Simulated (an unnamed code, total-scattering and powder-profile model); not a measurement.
## The PDF of TiRuSe2S2

Space group P2/m (no. 10), a = 5.5581 Å, b = 3.3947 Å, c = 5.8704 Å, β = 92.47°.

```
site  atom       x    y       z
  1e    Ru     1/2  1/2       0
  2m    Se  0.3331    0  0.7282
  1a    Ti       0    0       0
  2n     S  0.8279  1/2  0.7531
```

A made-up structure: cell and coordinates come from a PBEsol relaxation of a made-up starting structure.

Simulated PDF in the usual small-box form: Gaussian pair peaks weighted by bi bj/⟨b⟩² (atomic numbers for X-rays), the baseline −4πρ₀r, resolution damping and a Fourier cut at Qmax. Settings: X-ray weights (bi = Z), Uiso Ru 0.0092, Se 0.0109, Ti 0.0119, S 0.0136 Å², Qmax 30 Å⁻¹, Qdamp 0.04 Å⁻¹, Qbroad 0.01 Å⁻¹, δ₂ 2.5 Å², r up to 15.0 Å.

Q: Where are the maxima of G(r), and which pairs make the first ones?

| maximum (Å) | G (Å⁻²) | heaviest pairs near it |
| --- | --- | --- |
| 2.46 | 4.4 | Ru–Se 2.482 Å, 4 per Ru on average; Se–Ti 2.496 Å, 1 per Se on average; Ru–S 2.377 Å, 2 per Ru on average |
| 3.33 | 3.8 | Ru–Ti 3.256 Å, 4 per Ru on average; Se–Se 3.324 to 3.395 Å, 3 per Se on average; Se–S 3.230 to 3.383 Å, 6 per Se on average |
| 4.11 | -0.8 | Se–Ti 4.213 Å, 2 per Se on average; Ru–S 4.144 Å, 4 per Ru on average |

Weights bi bj/⟨b⟩² an atom pair: Ru–Ru 2.53, Ru–Se 1.95, Ru–Ti 1.26, Ru–S 0.92, Se–Se 1.51, Se–Ti 0.98, Se–S 0.71, Ti–Ti 0.63, Ti–S 0.46, S–S 0.33.

Maxima of clear prominence from the shortest distance on, r in Å (G in Å⁻²): 2.46 (4.4), 3.33 (3.8), 4.11 (-0.8), 4.74 (0.4), 5.29 (0.8), 5.79 (2.4), 6.75 (4.1), 8.30 (2.3), 8.92 (3.2), 10.51 (2.6), 11.61 (1.0), 12.20 (0.3), 13.12 (2.7), 14.82 (1.7).

The run (unnamed code, cell relaxation, PBEsol, TiRuSe2S2, 6 atoms, k-mesh 5×8×5, cutoff 420 eV) took 47 s on 4 threads of Arm Neoverse V1, shared host.

[Logs are printed without paths, hosts, clocks, repeated set-up lines and the standing remarks that a program may print on its own settings, such as how far it seeks lower states.]

[A formula made up here can match a known compound.]
